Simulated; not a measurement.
# Ta(100) / 4.5 Å / 3 layers W(100) / 5.5 Å / Ta(100): current against voltage

How does Ta(100) / 4.5 Å / 3 layers W(100) / 5.5 Å / Ta(100) conduct as the bias rises, and where does the voltage fall?

Method: plane-wave DFT, PBE, PAW files; density and current solved under bias between two reservoirs (Landauer), atoms on ideal sites.

## 1. Set-up

The cell holds 33 atoms: 30 Ta and 3 W. Cell: a = 3.303 Å, b = 3.303 Å, c = 73.142 Å, α = 90.0°, β = 90.0°, γ = 90.0°. It derives from Ta and W. Regions: left lead, 15 atoms (15 Ta); right lead, 15 atoms (15 Ta); film, 3 atoms (3 W). Vacuum lies along c.

## 2. With a voltage probe of 25 meV

The density is solved on a 6×6 mesh with one point along the slab's normal, since vacuum closes the cell; the transmission takes a finer 12×12 mesh, because tunnelling weighs small parts of the zone. The current is taken at 300 K, and the energy step of 0.036 eV resolves that Fermi function; the density is filled with the wider smearing of 0.1 eV, which the coarser mesh needs. The outer part of each lead acts as a reservoir. The middle film gets a voltage probe: a level width of 0.025 eV and a Fermi level of its own, at which no net current enters it.

The input, input.yaml:

```yaml
crystal:
  lattice:
    - [3.30256, 0.0, 0.0]
    - [0.0, 3.30256, 0.0]
    - [0.0, 0.0, 73.1421194881]
  atoms:
    - { symbol: Ta, position: [0.0, 0.0, 0.0957040902] }
    - { symbol: Ta, position: [0.5, 0.5, 0.1182804116] }
    - { symbol: Ta, position: [0.0, 0.0, 0.1408567331] }
    - { symbol: Ta, position: [0.5, 0.5, 0.1634330545] }
    - { symbol: Ta, position: [0.0, 0.0, 0.1860093759] }
    - { symbol: Ta, position: [0.5, 0.5, 0.2085856974] }
    - { symbol: Ta, position: [0.0, 0.0, 0.2311620188] }
    - { symbol: Ta, position: [0.5, 0.5, 0.2537383402] }
    - { symbol: Ta, position: [0.0, 0.0, 0.2763146617] }
    - { symbol: Ta, position: [0.5, 0.5, 0.2988909831] }
    - { symbol: Ta, position: [0.0, 0.0, 0.3214673045] }
    - { symbol: Ta, position: [0.5, 0.5, 0.344043626] }
    - { symbol: Ta, position: [0.0, 0.0, 0.3666199474] }
    - { symbol: Ta, position: [0.5, 0.5, 0.3891962688] }
    - { symbol: Ta, position: [0.0, 0.0, 0.4117725903] }
    - { symbol: W, position: [0.5, 0.5, 0.4732966483] }
    - { symbol: W, position: [0.0, 0.0, 0.4931639936] }
    - { symbol: W, position: [0.5, 0.5, 0.5130313389] }
    - { symbol: Ta, position: [0.0, 0.0, 0.5882274097] }
    - { symbol: Ta, position: [0.5, 0.5, 0.6108037312] }
    - { symbol: Ta, position: [0.0, 0.0, 0.6333800526] }
    - { symbol: Ta, position: [0.5, 0.5, 0.655956374] }
    - { symbol: Ta, position: [0.0, 0.0, 0.6785326955] }
    - { symbol: Ta, position: [0.5, 0.5, 0.7011090169] }
    - { symbol: Ta, position: [0.0, 0.0, 0.7236853383] }
    - { symbol: Ta, position: [0.5, 0.5, 0.7462616598] }
    - { symbol: Ta, position: [0.0, 0.0, 0.7688379812] }
    - { symbol: Ta, position: [0.5, 0.5, 0.7914143026] }
    - { symbol: Ta, position: [0.0, 0.0, 0.8139906241] }
    - { symbol: Ta, position: [0.5, 0.5, 0.8365669455] }
    - { symbol: Ta, position: [0.0, 0.0, 0.8591432669] }
    - { symbol: Ta, position: [0.5, 0.5, 0.8817195884] }
    - { symbol: Ta, position: [0.0, 0.0, 0.9042959098] }
kpoints:
  mp_grid: { grid: [6, 6, 1] }
hamiltonian:
  xc: pbe
scf:
  occupations: { method: fermi_dirac, width: 0.1 }
  max_iter: 80
output:
  current_voltage:
    leads: [[6, 8], [24, 26]]
    bias: [0.5]
    kmesh: [12, 12]
    de: 0.036
    electrode_ends: [14, 18]
    voltage_probe: { sites: [15, 17], broadening: 0.025 }
  write_potential: true
  write_density: true
  volumetric_format: npy
```

On the command line:

```bash
> dft run input.yaml --threads 4 --pin off --max-ram 15360MiB --backend cpu --events-out ev --progress --plain --runs-dir out
```

Numbers of over 12 decimals in the logs are rounded to 6 here.

What it wrote:

```text
Engine: dft, aarch64-unknown-linux-gnu
Pseudopotentials: kind: paw
Pseudopotential: Ta, paw, valence charge 13, recommended cutoff 420 eV (normal), Ta.paw
Pseudopotential: W, paw, valence charge 14, recommended cutoff 420 eV (normal), W.paw
Functional definition: PBE
  parameter kappa = 0.804
  parameter beta = 0.066725
  exchange = pbe_x(kappa = kappa, mu = beta*pi^2/3)
  correlation = pbe_c(beta = beta)
Crystal: 33 atoms, lattice volume = 797.754 Å³
Basis set: ecut = 420 eV, 15749 PW (Γ)
Bands: 260, of which v1, the nominal top of the filled ones, is band 216 counted from 1 (215 counted from 0)
Symmetry: 8 space group operations
Space group: P4mm (ITA 99), of the structure as read, at distance tolerance 9.3e-5 Å
k-points: 10 of 36
Non-local potential: Ta, projectors of the file, l = 0: 3, l = 1: 2, l = 2: 2, l = 3: 1
Non-local potential: W, projectors of the file, l = 0: 3, l = 1: 2, l = 2: 2, l = 3: 1
PAW form: soft (Blöchl's): semilocal exchange-correlation on the pseudo side does not see the compensation charge
PAW one-centre angular grid: Ta, 590 points (default); XC on 64 Gauss nodes
PAW one-centre angular grid: W, 590 points (default); XC on 64 Gauss nodes
Initial density: superposition of atomic densities (neutral atoms: chi_scale 0, normalization atom), corrected by the library's trained network
Initial wavefunctions: pseudopotential atomic-orbital guess
Functional: x = pbe(κ = 0.804, μ = 0.219515), c = pbe(β = 0.066725)
SCF iter   1: F=—  HF=-329110.751373 eV  |F-HF|=—  |Δ(HF+E_count)|=         —  Δρ=1.44e-2  dr2=2.52e2  ethr=1.77e-3  ⟨swp⟩=9.4  Hψ=12736  notcnv=0  defer=13
preconditioner: auto → LDOS  [metal: Δε(μ)=0.013 eV  Ē_g=3.863 eV  σ=0.100 eV  W_gap=0.03  n_scr=204 (ndim 8)  ℏωp=17.0 eV  f_vac=0.189  D(μ)=40.71/eV (n_scr^D=422)  β→1.0]
SCF iter   2: F=—  HF=-329109.755468 eV  |F-HF|=—  |Δ(HF+E_count)|=   9.96e-1  Δρ=3.84e-3  dr2=3.33e0  ethr=1.77e-3  ⟨swp⟩=3.8  Hψ=3517  notcnv=0  defer=24
SCF iter   3: F=—  HF=-329109.720180 eV  |F-HF|=—  |Δ(HF+E_count)|=   3.53e-2  Δρ=1.34e-3  dr2=2.36e-1  ethr=7.72e-4  ⟨swp⟩=2.3  Hψ=2838  notcnv=0  defer=30
SCF iter   4: F=—  HF=-329109.714989 eV  |F-HF|=—  |Δ(HF+E_count)|=   5.19e-3  Δρ=2.63e-4  dr2=3.34e-3  ethr=5.47e-5  ⟨swp⟩=2.0  Hψ=2954  notcnv=0  defer=30
SCF iter   5: F=—  HF=-329109.715054 eV  |F-HF|=—  |Δ(HF+E_count)|=   6.50e-5  Δρ=1.28e-4  dr2=1.02e-3  ethr=7.74e-7  ⟨swp⟩=2.9  Hψ=4290  notcnv=0  defer=30
SCF iter   6: F=—  HF=-329109.715041 eV  |F-HF|=—  |Δ(HF+E_count)|=   1.28e-5  Δρ=3.50e-5  dr2=4.59e-5  ethr=2.37e-7  ⟨swp⟩=2.0  Hψ=3358  notcnv=0  defer=30
SCF iter   7: F=—  HF=-329109.714788 eV  |F-HF|=—  |Δ(HF+E_count)|=   2.53e-4  Δρ=1.14e-5  dr2=7.79e-6  ethr=1.06e-8  ⟨swp⟩=2.7  Hψ=4625  notcnv=0  defer=26
SCF iter   8: F=—  HF=-329109.714788 eV  |F-HF|=—  |Δ(HF+E_count)|=   1.31e-7  Δρ=3.25e-6  dr2=5.06e-7  ethr=1.80e-9  ⟨swp⟩=2.1  Hψ=3493  notcnv=0  defer=26
SCF iter   9: F=-329109.714788 eV  HF=-329109.714788 eV  |F-HF|=1.15e-8  |Δ(HF+E_count)|=   5.26e-8  Δρ=1.25e-6  dr2=2.65e-8  ethr=2.31e-11  ⟨swp⟩=14.9  Hψ=8773  notcnv=0
SCF 1 converged in 9 iterations: F = -329109.714788 eV  dr2 = 2.65e-8
  greatest PAW one-centre occupation: 1.000 electrons in one spin orbital (limit 2), on the W atom at site 16 (counted from 0), in its partial waves of l = 0
bias +0 V, iteration  1: dr2 4.10e-1 eV, mean Fermi level 13.1128 eV
bias +0 V, iteration  2: dr2 4.24e-3 eV, mean Fermi level 13.1114 eV
bias +0 V, iteration  3: dr2 5.09e-4 eV, mean Fermi level 13.1125 eV
bias +0 V, iteration  4: dr2 2.45e-5 eV, mean Fermi level 13.1125 eV
bias +0 V, iteration  5: dr2 2.05e-6 eV, mean Fermi level 13.1126 eV
bias +0 V, iteration  6: dr2 2.25e-7 eV, mean Fermi level 13.1126 eV
bias +0 V, iteration  7: dr2 9.71e-9 eV, mean Fermi level 13.1126 eV
transmission: 154 of 1540 steps passed
transmission: 309 of 1540 steps passed
[...]
transmission: 1540 of 1540 steps passed
bias +0.5 V, iteration  1: dr2 1.89e3 eV, mean Fermi level 13.1262 eV
bias +0.5 V, iteration  2: dr2 1.27e2 eV, mean Fermi level 13.0994 eV
bias +0.5 V, iteration  3: dr2 1.38e0 eV, mean Fermi level 13.1012 eV
bias +0.5 V, iteration  4: dr2 5.29e-3 eV, mean Fermi level 13.0997 eV
bias +0.5 V, iteration  5: dr2 5.71e-4 eV, mean Fermi level 13.0991 eV
bias +0.5 V, iteration  6: dr2 4.82e-5 eV, mean Fermi level 13.0988 eV
bias +0.5 V, iteration  7: dr2 1.71e-5 eV, mean Fermi level 13.0987 eV
bias +0.5 V, iteration  8: dr2 1.25e-6 eV, mean Fermi level 13.0987 eV
bias +0.5 V, iteration  9: dr2 6.74e-8 eV, mean Fermi level 13.0986 eV
transmission: 157 of 1568 steps passed
transmission: 314 of 1568 steps passed
[...]
transmission: 1568 of 1568 steps passed
bias +0.5 V, iteration  1: dr2 3.56e0 eV, mean Fermi level 13.0907 eV
bias +0.5 V, iteration  2: dr2 2.22e-1 eV, mean Fermi level 13.0928 eV
bias +0.5 V, iteration  3: dr2 5.55e-3 eV, mean Fermi level 13.0928 eV
bias +0.5 V, iteration  4: dr2 1.68e-4 eV, mean Fermi level 13.0928 eV
bias +0.5 V, iteration  5: dr2 1.08e-5 eV, mean Fermi level 13.0928 eV
bias +0.5 V, iteration  6: dr2 2.50e-6 eV, mean Fermi level 13.0928 eV
bias +0.5 V, iteration  7: dr2 5.10e-7 eV, mean Fermi level 13.0928 eV
bias +0.5 V, iteration  8: dr2 1.05e-7 eV, mean Fermi level 13.0928 eV
bias +0.5 V, iteration  9: dr2 6.14e-9 eV, mean Fermi level 13.0928 eV
transmission: 157 of 1568 steps passed
transmission: 314 of 1568 steps passed
[...]
transmission: 1568 of 1568 steps passed
bias +0.5 V, iteration  1: dr2 7.32e-1 eV, mean Fermi level 13.0964 eV
bias +0.5 V, iteration  2: dr2 4.10e-2 eV, mean Fermi level 13.0953 eV
bias +0.5 V, iteration  3: dr2 1.23e-3 eV, mean Fermi level 13.0954 eV
bias +0.5 V, iteration  4: dr2 3.37e-5 eV, mean Fermi level 13.0953 eV
bias +0.5 V, iteration  5: dr2 2.03e-6 eV, mean Fermi level 13.0953 eV
bias +0.5 V, iteration  6: dr2 4.05e-7 eV, mean Fermi level 13.0953 eV
bias +0.5 V, iteration  7: dr2 8.38e-8 eV, mean Fermi level 13.0953 eV
transmission: 157 of 1568 steps passed
transmission: 314 of 1568 steps passed
[...]
transmission: 1568 of 1568 steps passed
WARN: The output density's exchange-correlation potential varies sharply where the density is thin. Do not read a vacuum level from v_tot or v_xc, or from such a field of the output density. On a cell that repeats whose density bears no net charge and no dipole along the vacuum's axis use v_es (v_loc + v_h of the components); under efield.dipole_correction with no amplitude use v_es + v_field, which holds any externa [...]
SCF converged after 9 iterations
Free energy (F): -329109.714788 eV
Harris-Foulkes:  -329109.714788 eV  (|F-HF|=1.15e-8)
Internal energy: -329108.220634 eV  (E = F + TS)
E sigma→0 (E₀):  -329108.967711 eV
Entropy (-TS):   -1.494154 eV (-45.277 meV/atom)
Fermi energy:    13.107020 eV
--- Per-component energies (eV) ---
  E_band       = -5930.847594
  E_kinetic    = 12291.128630
  E_local      = -400448.421079  (includes V_loc(G=0)·N_el)
  E_nonlocal   = 450.430868
  E_hartree    = 196172.692518
  E_xc         = -7332.658826
  E_vxc        = -6808.574930  (∫ρ·V_xc dr)
  E_paw        = -277584.486894  (= ΣΔE_a)
  E_vpaw       = -3760.835900  (= ΣTr[D̂ρ^β])
  E_aug_tail   = 0.004224  (compensation charges beyond the density's cutoff)
  E_ewald      = 147343.089925
  E_smearing   = -1.494154  (= −TS)
  E_closure    = 0.000000  (closes the sum)
  Σ components = -329109.714788   (vs F -329109.714788, Δ=0.00e0)
--- Band table (eV; the first three rows and the last of 10) ---
  k-point 0: bands = [... 212 lower, 13.7998, 13.8409, 13.8409, 13.8410, 13.8410, 13.8572, 13.8572, 13.8579, ... 40 higher]
  k-point 1: bands = [... 212 lower, 13.4513, 13.4522, 13.4539, 13.4553, 13.5085, 13.5539, 13.6058, 13.7113, ... 40 higher]
  k-point 2: bands = [... 212 lower, 13.2174, 13.2176, 13.2650, 13.3130, 13.3163, 13.3325, 13.3571, 13.3575, ... 40 higher]
  k-point 9: bands = [... 212 lower, 13.0673, 13.5748, 13.5748, 13.5769, 13.5769, 13.8985, 13.8985, 14.0863, ... 40 higher]
--- Current–voltage curve ---
  leads      : [6, 8] from 7.00 to 30.12 and [24, 26] from 43.02 to 66.14 Å, reservoirs outside 21.71 and 51.43
  electrodes : end at 30.12 and 43.02 Å
  density    : 387 bands, filled at a thermal energy of 1.000e-1 eV; current at 300 K
  bias (V)   current (A)   every other point   every other energy   edges, levels   drop (V)   electrons moved   misfit (meV)   iterations
        +0      0.0000e0            0.0000e0             0.0000e0        0.0000e0     +0.000            0.00e0           77.9   7
      +0.5     2.6987e-6           1.8673e-6            2.6924e-6       8.5428e-9     +0.484           6.65e-3           74.9   25
  At 0 V the conductance is 8.7621e-6 S, 8.0336e13 S/m².
```

Run time: 36 min. Hardware: 4 threads of Arm Neoverse V1, shared host; peak memory 6.7 GiB.

This step gave:

| Property | Result |
| --- | --- |
| free energy | -329109.7148 eV |
| energy at zero smearing | -329108.9677 eV |
| Fermi energy | 13.11 eV |
| conductance at 0 V | 8.03e13 S/m² |
| conductance at 0 V per cell | 0.1131 G₀ |
| current at 0.5 V | 2.70e-6 A |
| voltage drop at 0.5 V | 0.4838 V |
| cell area | 10.91 Å² |
| I/V at the lowest positive bias, per cell | 0.06966 G₀ |

Cell area 10.907 Å². The current through one cell, I by bias:

| bias (V) | current through one cell, I (μA) |
| --- | --- |
| 0.000 | 0 |
| 0.500 | 2.70 |

Curves for up to five of the biases; the window between the two Fermi levels is ±V/2. The transmission per spin, zone mean by energy, zero at the mean Fermi level; read off at these points:

| energy (eV) | 0 V | 0.5 V |
| --- | --- | --- |
| -0.540 | - | 0.0239 |
| -0.504 | - | 0.0273 |
| -0.468 | - | 0.0265 |
| -0.432 | - | 0.0313 |
| -0.396 | - | 0.0480 |
| -0.360 | - | 0.0364 |
| -0.324 | - | 0.0372 |
| -0.288 | 0.0367 | 0.0437 |
| -0.252 | 0.0297 | 0.0352 |
| -0.216 | 0.0246 | 0.0282 |
| -0.180 | 0.0212 | 0.0214 |
| -0.144 | 0.0239 | 0.0174 |
| -0.108 | 0.0246 | 0.0143 |
| -0.072 | 0.0354 | 0.0152 |
| -0.036 | 0.0508 | 0.0139 |
| 0.000 | 0.0683 | 0.0152 |
| 0.036 | 0.0731 | 0.0199 |
| 0.072 | 0.0737 | 0.0339 |
| 0.108 | 0.0646 | 0.0496 |
| 0.144 | 0.0754 | 0.0579 |
| 0.180 | 0.0788 | 0.0602 |
| 0.216 | 0.0828 | 0.0603 |
| 0.252 | 0.0860 | 0.0675 |
| 0.288 | 0.0872 | 0.0639 |
| 0.324 | - | 0.0477 |
| 0.360 | - | 0.0426 |
| 0.396 | - | 0.0594 |
| 0.432 | - | 0.0712 |
| 0.468 | - | 0.0849 |
| 0.504 | - | 0.0850 |
| 0.540 | - | 0.0797 |

The open channels of the leads at 0 V, zone mean by energy, zero at the Fermi level:

| energy (eV) | channels left | channels right |
| --- | --- | --- |
| -0.288 | 2.97 | 2.97 |
| -0.252 | 2.85 | 2.85 |
| -0.216 | 2.91 | 2.91 |
| -0.180 | 2.97 | 2.97 |
| -0.144 | 2.85 | 2.85 |
| -0.108 | 2.80 | 2.80 |
| -0.072 | 2.77 | 2.77 |
| -0.036 | 2.60 | 2.60 |
| 0.000 | 2.58 | 2.60 |
| 0.036 | 2.49 | 2.49 |
| 0.072 | 2.35 | 2.35 |
| 0.108 | 2.30 | 2.30 |
| 0.144 | 2.30 | 2.30 |
| 0.180 | 2.30 | 2.30 |
| 0.216 | 2.30 | 2.30 |
| 0.252 | 2.13 | 2.13 |
| 0.288 | 2.02 | 2.02 |

Hartree potential energy less that at 0 V, planar mean, 0.5 V against z:

| z (Å) | Hartree potential energy less that at 0 V, planar mean, 0.5 V (eV) |
| --- | --- |
| 0.0 | -0.0181 |
| 2.5 | 0.115 |
| 5.0 | 0.228 |
| 7.5 | 0.233 |
| 10.0 | 0.233 |
| 12.5 | 0.233 |
| 15.0 | 0.232 |
| 17.5 | 0.230 |
| 20.0 | 0.226 |
| 22.5 | 0.225 |
| 25.0 | 0.226 |
| 27.5 | 0.220 |
| 30.0 | 0.213 |
| 32.5 | 0.144 |
| 35.0 | 0.143 |
| 37.5 | 0.140 |
| 40.0 | 0.0277 |
| 42.5 | -0.215 |
| 45.0 | -0.229 |
| 47.5 | -0.261 |
| 50.0 | -0.258 |
| 52.5 | -0.263 |
| 55.0 | -0.264 |
| 57.5 | -0.266 |
| 60.0 | -0.268 |
| 62.5 | -0.268 |
| 65.0 | -0.267 |
| 67.5 | -0.273 |
| 70.0 | -0.185 |
| 72.5 | -0.0525 |

The biased cycles converged, and the potential of a lead differs from one period to the next by at most 78 meV, more than the few hundredths of an eV wanted.

By hand: at 0.5 V the transmission averages 0.0313 per spin between −V/2 and V/2, so I ≈ G0 T V = 7.748×10⁻⁵ S × 0.0313 × 0.5 V = 1.2e-6 A, against 2.7e-6 A from the program's sum. The listed transmission is the coherent part alone; the rest of the current passes by way of the voltage probe.

[end of part 1 of 2]

[Logs are printed without paths, hosts, clocks, repeated set-up lines and the standing remarks that a program may print on its own settings, such as how far it seeks lower states.]

[Hosts, paths, dates, database ids (printed as entryN), source tags and the programs' standing remarks are cut or masked in the printed files.]
